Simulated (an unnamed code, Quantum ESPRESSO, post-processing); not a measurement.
# 1T-TiSSe, 1 layer in a field-effect set-up, part 6 of 7

How rigid are the bands of 1T-TiSSe, 1 layer under field-effect doping?

Quantum ESPRESSO 7.5; plane-wave DFT, PBE, GBRV ultrasoft pseudopotentials; geometry by the unnamed code with PAW datasets.

So far. Step 8 (Density by pp.x): The density integrates to 24.021 electrons, as the 24.02 of the input ask. Step 14 (Bands along a path: charge -0.0627 e against a gate): By band count these two levels touch or overlap: there is no gap, and they are no band edges.

## 16. Ground state: charge -0.1255 e against a gate

Input file g3.in:

```
&control
  prefix = 'g3'
  outdir = './out'
  pseudo_dir = './pseudo'
  calculation = 'scf'
  tprnfor = .true.
  tefield = .true.
  dipfield = .true.
  gate = .true.
/
&system
  ibrav = 0
  nat = 3
  ntyp = 3
  ecutwfc = 40
  ecutrho = 200
  occupations = 'smearing'
  smearing = 'fd'
  degauss = 0.004
  edir = 3
  emaxpos = 0.217659
  eopreg = 0.01
  eamp = 0.0
  zgate = 0.229659
  block = .true.
  block_1 = 0.150466
  block_2 = 0.308852
  block_height = 2.0
  tot_charge = -0.1255
  nbnd = 18
/
&electrons
  conv_thr = 1e-07
  mixing_beta = 0.4
  electron_maxstep = 120
  mixing_mode = 'local-TF'
  startingpot = 'file'
/
ATOMIC_SPECIES
  Se  78.9710  se_pbe_v1.uspp.F.UPF
  Ti  47.8670  ti_pbe_v1.4.uspp.F.UPF
  S   32.0600  s_pbe_v1.4.uspp.F.UPF
CELL_PARAMETERS angstrom
  3.47705468237144 -0.00000000000000 0.00000000000000
  -1.73852734118572 3.01121768528130 -0.00000000000000
  0.00000000000000 -0.00000000000000 25.25481145020000
ATOMIC_POSITIONS crystal
  Se  0.666666666667 0.333333333333 0.441045863141
  Ti  0.000000000000 -0.000000000000 0.505372885643
  S   0.333333333333 0.666666666667 0.558298424616
K_POINTS automatic
  12 12 1 0 0 0
```

Launch:

```sh
$ cp -r out/g2.save out/g3.save
$ OMP_NUM_THREADS=1 mpirun -n 4 pw.x -nk 4 -in g3.in > g3.out
```

The program printed:

```text
[banner, memory and clock lines left out]
Program PWSCF v.7.5 starts
[...]
Message from routine setup:
[...]
number of electrons       =        24.13
     number of Kohn-Sham states=           18
     kinetic-energy cutoff     =      40.0000  Ry
     charge density cutoff     =     200.0000  Ry
[...]
number of k points=    19  Fermi-Dirac smearing, width (Ry)=  0.0040
[...]
Dense  grid:    85313 G-vectors     FFT dimensions: (  30,  30, 216)
[...]
The initial density is read from file :
[...]
negative rho (up, down):  5.261E-03 0.000E+00
[...]
Starting wfcs are   18 randomized atomic wfcs
[...]
negative rho (up, down):  8.585E-03 0.000E+00
[...]
estimated scf accuracy    <       0.37577202 Ry
[...]
negative rho (up, down):  1.797E-02 0.000E+00
[...]
estimated scf accuracy    <       0.17274114 Ry
[...]
negative rho (up, down):  1.888E-02 0.000E+00
[...]
estimated scf accuracy    <       0.01130299 Ry
[...]
negative rho (up, down):  2.068E-02 0.000E+00
[...]
estimated scf accuracy    <       0.00634693 Ry
[...]
negative rho (up, down):  1.845E-02 0.000E+00
[...]
estimated scf accuracy    <       0.00552343 Ry
[...]
negative rho (up, down):  1.465E-02 0.000E+00
[...]
estimated scf accuracy    <       0.00079141 Ry
[...]
negative rho (up, down):  1.202E-02 0.000E+00
[...]
estimated scf accuracy    <       0.00046111 Ry
[...]
negative rho (up, down):  9.231E-03 0.000E+00
[...]
estimated scf accuracy    <       0.00040733 Ry
[...]
negative rho (up, down):  7.832E-03 0.000E+00
[...]
estimated scf accuracy    <       0.00069840 Ry
[...]
negative rho (up, down):  6.922E-03 0.000E+00
[...]
estimated scf accuracy    <       0.00132416 Ry
[...]
negative rho (up, down):  6.332E-03 0.000E+00
[...]
estimated scf accuracy    <       0.00008461 Ry
[...]
negative rho (up, down):  5.436E-03 0.000E+00
[...]
estimated scf accuracy    <       0.00002377 Ry
[...]
negative rho (up, down):  5.384E-03 0.000E+00
[...]
estimated scf accuracy    <       0.00000337 Ry
[...]
negative rho (up, down):  5.292E-03 0.000E+00
[...]
estimated scf accuracy    <       0.00000206 Ry
[...]
negative rho (up, down):  5.198E-03 0.000E+00
[...]
estimated scf accuracy    <       0.00000402 Ry
[...]
negative rho (up, down):  5.202E-03 0.000E+00
[...]
estimated scf accuracy    <       0.00000024 Ry
[...]
negative rho (up, down):  5.178E-03 0.000E+00
[...]
Total length         47.2474 bohr
[...]
estimated scf accuracy    <       0.00000028 Ry
[...]
negative rho (up, down):  5.162E-03 0.000E+00
[...]
Computed dipole along edir(3) :
[...]
Dipole               -1.0016 Ry au,         -2.5458 Debye
        Dipole field         -0.0071 Ry au,
        Potential amp.        0.6665 Ry
        Total length         47.2474 bohr
[...]
the Fermi energy is    -1.4135 ev
!    total energy              =    -195.25779216 Ry
     estimated scf accuracy    <       0.00000004 Ry
     smearing contrib. (-TS)   =      -0.00077126 Ry
     internal energy E=F+TS    =    -195.25702090 Ry
[...]
one-electron contribution =   -1139.44925039 Ry
     hartree contribution      =     571.33141969 Ry
     xc contribution           =     -56.23395672 Ry
     ewald contribution        =     438.54774605 Ry
     electric field correction =       0.00706460 Ry
     gate field correction     =      -9.46004412 Ry
     convergence has been achieved in  18 iterations
     negative rho (up, down):  5.162E-03 0.000E+00
[...]
Total force =     0.005469     Total SCF correction =     0.000392
[...]
```

Read from the output:

| Quantity | Value |
| --- | --- |
| Fermi energy | -1.413 eV |

## 17. Density by pp.x

Input file g3.rho.in:

```
&inputpp
  prefix = 'g3'
  outdir = './out'
  filplot = 'g3.rho.dat'
  plot_num = 0
/
```

Launch:

```sh
$ OMP_NUM_THREADS=1 mpirun -n 4 pp.x -in g3.rho.in > g3.rho.out
```

This step gave:

| Item | Value |
| --- | --- |
| electrons by integration | 24.13 e |

## 18. Electrostatic potential

Input file g3.pot.in:

```
&inputpp
  prefix = 'g3'
  outdir = './out'
  filplot = 'g3.pot.dat'
  plot_num = 11
/
```

Launch:

```sh
$ OMP_NUM_THREADS=1 mpirun -n 4 pp.x -in g3.pot.in > g3.pot.out
```

Each curve counts from the Fermi level of its own run.

The potential energy (2.0×10¹³ electrons per cm²) oscillates, so the rows of the table below give means over windows of 1 Å about each position, cut where the curve ends. Its maxima inside the range that stand out by 2 % of the span (Å: eV): 5.5: 32.7, 11.9: -3.98, 13.4: -6.86. Its minima: 11.1: -13.9, 12.7: -13.9, 14.0: -11.2.

The runs together. Table of potential energy by z; means over each step:

```
z (Å)  2.0×10¹³ electrons per cm² (eV)  6.0×10¹³ electrons per cm² (eV)  1.20×10¹⁴ electrons per cm² (eV)
    0                             5.47                             5.43                              5.38
    1                             5.47                             5.43                              5.38
    2                             5.47                             5.43                              5.38
    3                             5.47                             5.43                              5.38
    4                             21.1                             21.1                              21.0
    5                             32.7                             32.6                              32.6
    6                             31.3                             28.8                              25.1
    7                             31.4                             29.2                              26.0
    8                             9.36                             7.85                              5.73
    9                             4.86                             4.05                              2.95
   10                             2.95                             2.67                              2.29
   11                            -10.3                            -10.4                             -10.5
   12                            -6.75                            -6.81                             -6.90
   13                            -11.0                            -11.1                             -11.2
   14                            -9.14                            -9.18                             -9.22
   15                             1.88                             1.84                              1.79
   16                             5.32                             5.27                              5.22
   17                             5.47                             5.42                              5.37
   18                             5.47                             5.43                              5.38
   19                             5.47                             5.43                              5.38
   20                             5.47                             5.43                              5.38
   21                             5.47                             5.43                              5.38
   22                             5.47                             5.43                              5.38
   23                             5.47                             5.43                              5.38
   24                             5.47                             5.43                              5.38
   25                             5.47                             5.43                              5.38
```

## 19. Band structure: charge -0.1255 e against a gate

Input file g3.bands.in:

```
&control
  prefix = 'g3.bands'
  outdir = './out'
  pseudo_dir = './pseudo'
  calculation = 'bands'
  tefield = .true.
  dipfield = .true.
  gate = .true.
/
&system
  ibrav = 0
  nat = 3
  ntyp = 3
  ecutwfc = 40
  ecutrho = 200
  occupations = 'smearing'
  smearing = 'fd'
  degauss = 0.004
  edir = 3
  emaxpos = 0.217659
  eopreg = 0.01
  eamp = 0.0
  zgate = 0.229659
  block = .true.
  block_1 = 0.150466
  block_2 = 0.308852
  block_height = 2.0
  tot_charge = -0.1255
  nbnd = 18
/
&electrons
  conv_thr = 1e-07
  mixing_beta = 0.4
  electron_maxstep = 120
  mixing_mode = 'local-TF'
/
ATOMIC_SPECIES
  Se  78.9710  se_pbe_v1.uspp.F.UPF
  Ti  47.8670  ti_pbe_v1.4.uspp.F.UPF
  S   32.0600  s_pbe_v1.4.uspp.F.UPF
CELL_PARAMETERS angstrom
  3.47705468237144 -0.00000000000000 0.00000000000000
  -1.73852734118572 3.01121768528130 -0.00000000000000
  0.00000000000000 -0.00000000000000 25.25481145020000
ATOMIC_POSITIONS crystal
  Se  0.666666666667 0.333333333333 0.441045863141
  Ti  0.000000000000 -0.000000000000 0.505372885643
  S   0.333333333333 0.666666666667 0.558298424616
K_POINTS crystal_b
4
  0.0000000000 0.0000000000 0.0000000000 14
  0.5000000000 0.0000000000 0.0000000000 14
  0.3333333333 0.3333333333 0.0000000000 14
  0.0000000000 0.0000000000 0.0000000000 1
```

Launch:

```sh
$ cp -r out/g3.save out/g3.bands.save
$ cp out/g3.xml out/g3.bands.xml
$ OMP_NUM_THREADS=1 mpirun -n 4 pw.x -nk 4 -in g3.bands.in > g3.bands.out
```

The program printed:

```text
[banner, memory and clock lines left out]
Program PWSCF v.7.5 starts
[citation notice left out]

[...]
Message from routine setup:
[...]
bravais-lattice index     =            0
     lattice parameter (alat)  =       6.5707  a.u.
     unit-cell volume          =    1784.4090 (a.u.)^3
     number of atoms/cell      =            3
     number of atomic types    =            3
     number of electrons       =        24.13
     number of Kohn-Sham states=           18
     kinetic-energy cutoff     =      40.0000  Ry
     charge density cutoff     =     200.0000  Ry
     Exchange-correlation=  SLA  PW   PBX  PBC
                           (   1   4   3   4   0   0   0)

[...]
PseudoPot. # 1 for Se read from file:
     ./pseudo/se_pbe_v1.uspp.F.UPF
     Pseudo is Ultrasoft + core correction, Zval =  6.0
     Generated by new atomic code, or converted to UPF format
     Using radial grid of  877 points,  6 beta functions with:
                l(1) =   0
                l(2) =   0
                l(3) =   1
                l(4) =   1
                l(5) =   2
                l(6) =   2
     Q(r) pseudized with  8 coefficients,  rinner =    1.300   1.300   1.300
                                                       1.300   1.300

     PseudoPot. # 2 for Ti read from file:
     ./pseudo/ti_pbe_v1.4.uspp.F.UPF
     Pseudo is Ultrasoft + core correction, Zval = 12.0
     Generated by new atomic code, or converted to UPF format
     Using radial grid of  851 points,  6 beta functions with:
                l(1) =   0
                l(2) =   0
                l(3) =   1
                l(4) =   1
                l(5) =   2
                l(6) =   2
     Q(r) pseudized with  6 coefficients,  rinner =    1.000   1.000   1.000
                                                       1.000   1.000

     PseudoPot. # 3 for S  read from file:
     ./pseudo/s_pbe_v1.4.uspp.F.UPF
     Pseudo is Ultrasoft + core correction, Zval =  6.0
     Generated by new atomic code, or converted to UPF format
     Using radial grid of  907 points,  6 beta functions with:
                l(1) =   0
                l(2) =   0
                l(3) =   1
                l(4) =   1
                l(5) =   2
                l(6) =   2
     Q(r) pseudized with  8 coefficients,  rinner =    1.300   1.300   1.300
                                                       1.300   1.300

     atomic species   valence    mass     pseudopotential
     Se                6.00    78.97100     Se( 1.00)
     Ti               12.00    47.86700     Ti( 1.00)
     S                 6.00    32.06000     S ( 1.00)

      6 Sym. Ops. (no inversion) found

                                    s                        frac. trans.

      isym =  1     identity

 cryst.   s( 1) = (     1          0          0      )
                  (     0          1          0      )
                  (     0          0          1      )

 cart.    s( 1) = (  1.0000000  0.0000000  0.0000000 )
                  (  0.0000000  1.0000000  0.0000000 )
                  (  0.0000000  0.0000000  1.0000000 )

      isym =  2     120 deg rotation - cryst. axis [0,0,1]

 cryst.   s( 2) = (     0          1          0      )
                  (    -1         -1          0      )
                  (     0          0          1      )

 cart.    s( 2) = ( -0.5000000 -0.8660254  0.0000000 )
                  (  0.8660254 -0.5000000  0.0000000 )
                  (  0.0000000  0.0000000  1.0000000 )

      isym =  3     120 deg rotation - cryst. axis [0,0,-1]

 cryst.   s( 3) = (    -1         -1          0      )
                  (     1          0          0      )
                  (     0          0          1      )

 cart.    s( 3) = ( -0.5000000  0.8660254  0.0000000 )
                  ( -0.8660254 -0.5000000  0.0000000 )
                  (  0.0000000  0.0000000  1.0000000 )

      isym =  4     inv. 180 deg rotation - cart. axis [1,0,0]

 cryst.   s( 4) = (    -1          0          0      )
                  (     1          1          0      )
                  (     0          0          1      )

 cart.    s( 4) = ( -1.0000000  0.0000000  0.0000000 )
                  (  0.0000000  1.0000000  0.0000000 )
                  (  0.0000000  0.0000000  1.0000000 )

      isym =  5     inv. 180 deg rotation - cryst. axis [0,1,0]

 cryst.   s( 5) = (     1          1          0      )
                  (     0         -1          0      )
                  (     0          0          1      )

 cart.    s( 5) = (  0.5000000  0.8660254  0.0000000 )
                  (  0.8660254 -0.5000000  0.0000000 )
                  (  0.0000000  0.0000000  1.0000000 )

      isym =  6     inv. 180 deg rotation - cryst. axis [1,1,0]

 cryst.   s( 6) = (     0         -1          0      )
                  (    -1          0          0      )
                  (     0          0          1      )

 cart.    s( 6) = (  0.5000000 -0.8660254  0.0000000 )
                  ( -0.8660254 -0.5000000  0.0000000 )
                  (  0.0000000  0.0000000  1.0000000 )

[...]
number of k points=    43  Fermi-Dirac smearing, width (Ry)=  0.0040
[...]
Dense  grid:    85313 G-vectors     FFT dimensions: (  30,  30, 216)

     Smooth grid:    60967 G-vectors     FFT dimensions: (  27,  27, 200)

     Adding charged plate to compensate the charge of the system - add_gatefield
     see PRB 89, 245406 (2014), works only for 2D systems perpendicular to z
                                i.e. 3rd lattice vector is (0,0,c)

        prefactor of the potential in [Ha a.u.]:    -0.021090
               position of the gate within cell:     0.22966
         ion-gate + gate-gate contribution to the total energy:    -9.460044
                         gate-gate contribution:     0.021053

        Adding potential to prevent charge spilling into region of the gate
        Potential is linearly increased and decreased within the first/last eopreg of block_size
        block_size =  0.15839 in units of unit cell length
        block_height =  2.00000 in Ry

     The potential is recalculated from file :
     ./out/g3.bands.save/charge-density

     negative rho (up, down):  5.162E-03 0.000E+00

     Adding external electric field

     Computed dipole along edir(3) :
        Elec. dipole         -1.7894 Ry au,         -4.5482 Debye
        Ion. dipole          -1.7965 Ry au,         -4.5662 Debye
        Dipole               -1.0016 Ry au,         -2.5458 Debye
        Dipole field         -0.0071 Ry au,

        Potential amp.        0.6665 Ry
        Total length         47.2474 bohr

     Starting wfcs are   18 randomized atomic wfcs

     Band Structure Calculation
     Davidson diagonalization with overlap

     Computing kpt #:     1  of    11 on this pool

     Computing kpt #:     2  of    11 on this pool

     Computing kpt #:     3  of    11 on this pool

     Computing kpt #:     4  of    11 on this pool

     Computing kpt #:     5  of    11 on this pool

     Computing kpt #:     6  of    11 on this pool

     Computing kpt #:     7  of    11 on this pool

     Computing kpt #:     8  of    11 on this pool

     Computing kpt #:     9  of    11 on this pool

     Computing kpt #:    10  of    11 on this pool

     Computing kpt #:    11  of    11 on this pool

     ethr =  4.14E-10,  avg # of iterations = 57.3

     End of band structure calculation

          k = 0.0000 0.0000 0.0000 (  7729 PWs)   bands (ev):

   -59.2115 -35.4242 -35.4242 -35.4188 -15.2883 -14.2160  -6.2750  -4.2690
    -4.2690  -3.3760  -1.2965  -1.2965  -1.1268  -1.1268  -0.5668   1.9307
     1.9307   2.3933

          k = 0.0357 0.0206 0.0000 (  7711 PWs)   bands (ev):

   -59.2114 -35.4255 -35.4245 -35.4185 -15.2741 -14.2103  -6.2585  -4.3339
    -4.2650  -3.3216  -1.5325  -1.4581  -1.0201  -0.9699  -0.5195   1.8444
     1.9161   2.4357

[...]
```

This step gave:

```
valence top, on the run's zero       : -1.297 eV
conduction bottom, on the run's zero : -1.523 eV
```

Band numbers count within the set of bands kept for display. Electronic bands along the path, in eV, zero at the Fermi level; # counts the bands kept:

```
  point     #3     #4     #5     #6     #7    #8    #9   #10
      Γ  -2.86  -1.96   0.12   0.12   0.29  0.29  0.85  3.34
halfway  -2.99  -2.76  -1.48  -1.14   0.19  1.26  1.32  2.52
      M  -3.03  -2.87  -2.31  -1.38  -0.11  1.23  1.58  3.25
halfway  -3.19  -2.99  -2.42  -2.35   0.51  1.28  1.45  2.68
      K  -4.22  -2.96  -2.67  -2.59   0.95  1.19  1.34  2.64
halfway  -3.33  -2.76  -1.93  -1.45   0.52  1.01  1.54  2.49
      Γ  -2.86  -1.96   0.12   0.12   0.29  0.29  0.85  3.34
```

By band count these two levels touch or overlap: there is no gap, and they are no band edges.

## 20. Induced charge

The planar mean oscillates, so the rows of the table below give means over windows of 1 Å about each position, cut where the curve ends. Its maxima inside the range that stand out by 2 % of the span (Å: e/Å³): 10.1: 0.00752, 12.7: 3.5e-4, 13.4: 0.00106. Its minima: 12.4: -0.00175, 13.0: -7.6e-4.

Planar mean against z; means over each step:

```
z (Å)  planar mean (e/Å³)
    5             -6.6e-8
    6             -9.6e-7
    7             -7.4e-6
    8              3.4e-4
    9             0.00267
   10             0.00649
   11             0.00229
   12             -1.1e-4
   13              1.9e-6
   14              3.8e-4
   15             -2.5e-5
   16             -2.8e-5
   17             -5.5e-6
   18             -6.8e-7
```

Running integral, electrons below z against z:

```
z (Å)  running integral, electrons below z (e/Å²)
    6                                     -3.2e-7
    7                                     -4.1e-6
    8                                      5.5e-5
    9                                     0.00129
   10                                     0.00666
   11                                      0.0109
   12                                      0.0123
   13                                      0.0114
   14                                      0.0120
   15                                      0.0120
   16                                      0.0120
   17                                      0.0120
   18                                      0.0120
   19                                      0.0120
   20                                      0.0120
   21                                      0.0120
   22                                      0.0120
   23                                      0.0120
   24                                      0.0120
   25                                      0.0120
```

(Part 6 of 7 ends here.)

[Logs are printed without paths, hosts, clocks, repeated set-up lines and the standing remarks that a program may print on its own settings, such as how far it seeks lower states.]

[Hosts, paths, dates, database ids (printed as entryN), source tags and the programs' standing remarks are cut or masked in the printed files.]

[Maps of the electrostatic potential energy from the unnamed code leave out the sawtooth potential of an applied field or a dipole correction, so their vacuum need not be flat; planar profiles and work functions include it.]
